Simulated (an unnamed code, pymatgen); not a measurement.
## An unknown phase: cell and symmetry from its lines

Radiation: neutrons of λ = 1.5402 Å. One phase. Its formula is AsN2.

The pattern is calculated, not measured: kinematic powder neutron diffraction, constant wavelength, bound coherent scattering lengths of natural elements, Lorentz factor 1/(sin² θ cos θ), nuclear scattering alone (pymatgen; no thermal factor). Listed are lines of intensity 0.1 or more between 5° and 80°.

```csv
2θ (°),I
26.310,13.3
31.814,15.3
37.550,31.8
41.740,100.0
45.294,37.0
50.015,0.3
54.152,7.9
61.180,10.4
64.188,1.4
66.234,20.3
66.480,19.2
70.621,4.3
72.813,4.8
73.195,59.9
78.937,20.0
```

Find the lattice, the cell and the symmetry.

A cell with tetragonal axes accounts for every line: 1/d² = (h² + k²)/a² + l²/c². Least squares over the listed lines gives 1/a² = 0.043668 and 1/c² = 0.031665 Å⁻².

| 2θ (°) | 1/d² obs | hkl | 1/d² calc |
| --- | --- | --- | --- |
| 26.310 | 0.08734 | 110 | 0.08734 |
| 31.814 | 0.12666 | 002 | 0.12666 |
| 37.550 | 0.17467 | 200 | 0.17467 |
| 41.740 | 0.21400 | 112 | 0.21400 |
| 45.294 | 0.25000 | 211 | 0.25000 |
| 50.015 | 0.30133 | 202 | 0.30133 |
| 54.152 | 0.34935 | 220 | 0.34934 |
| 61.180 | 0.43667 | 310 | 0.43668 |
| 64.188 | 0.47599 | 222 | 0.47600 |
| 66.234 | 0.50332 | 213 | 0.50332 |
| 66.480 | 0.50664 | 004 | 0.50664 |
| 70.621 | 0.56334 | 312 | 0.56334 |
| 72.813 | 0.59397 | 114 | 0.59398 |
| 73.195 | 0.59934 | 321 | 0.59934 |
| 78.937 | 0.68131 | 204 | 0.68131 |

Cell: a = 4.7854 Å, c = 5.6197 Å; volume 128.7 Å³.

All indices obey h+k+l=2n, so the lattice is body-centred (I). Further conditions: 0kl: l=2n (conditions on zones mark glide planes, those on rows screw axes). Absences alone leave I4cm, I-4c2 and I4/mcm; intensities must choose among them.

In the model, 4 formula units of AsN2 fill the cell, 10.7 Å³ a site, density 5.31 g/cm³.

The pattern was computed from this structure, AsN2, I4/mcm (no. 140):

```csv
site,atom,x,y,z
4a,As,0,0,3/4
8h,N,0.0907,0.4093,0
```

The structure is made up (other elements in a known structure type) and was relaxed with DFT (PBEsol) in that symmetry; it need not be stable.

Wall times of the underlying runs (AsN2), all on 4 threads of Arm Neoverse N1, shared host:

| program | run | level | atoms | k-mesh | cutoff | wall time |
| --- | --- | --- | --- | --- | --- | --- |
| pymatgen | neutron powder pattern | – | – | – | – | 2 s |
| unnamed code | cell relaxation | PBEsol | 6 | 8×8×8 | 420 eV | 37 s |

[Logs are printed without paths, hosts, clocks, repeated set-up lines and the standing remarks that a program may print on its own settings, such as how far it seeks lower states.]

[A formula made up here can match a known compound.]
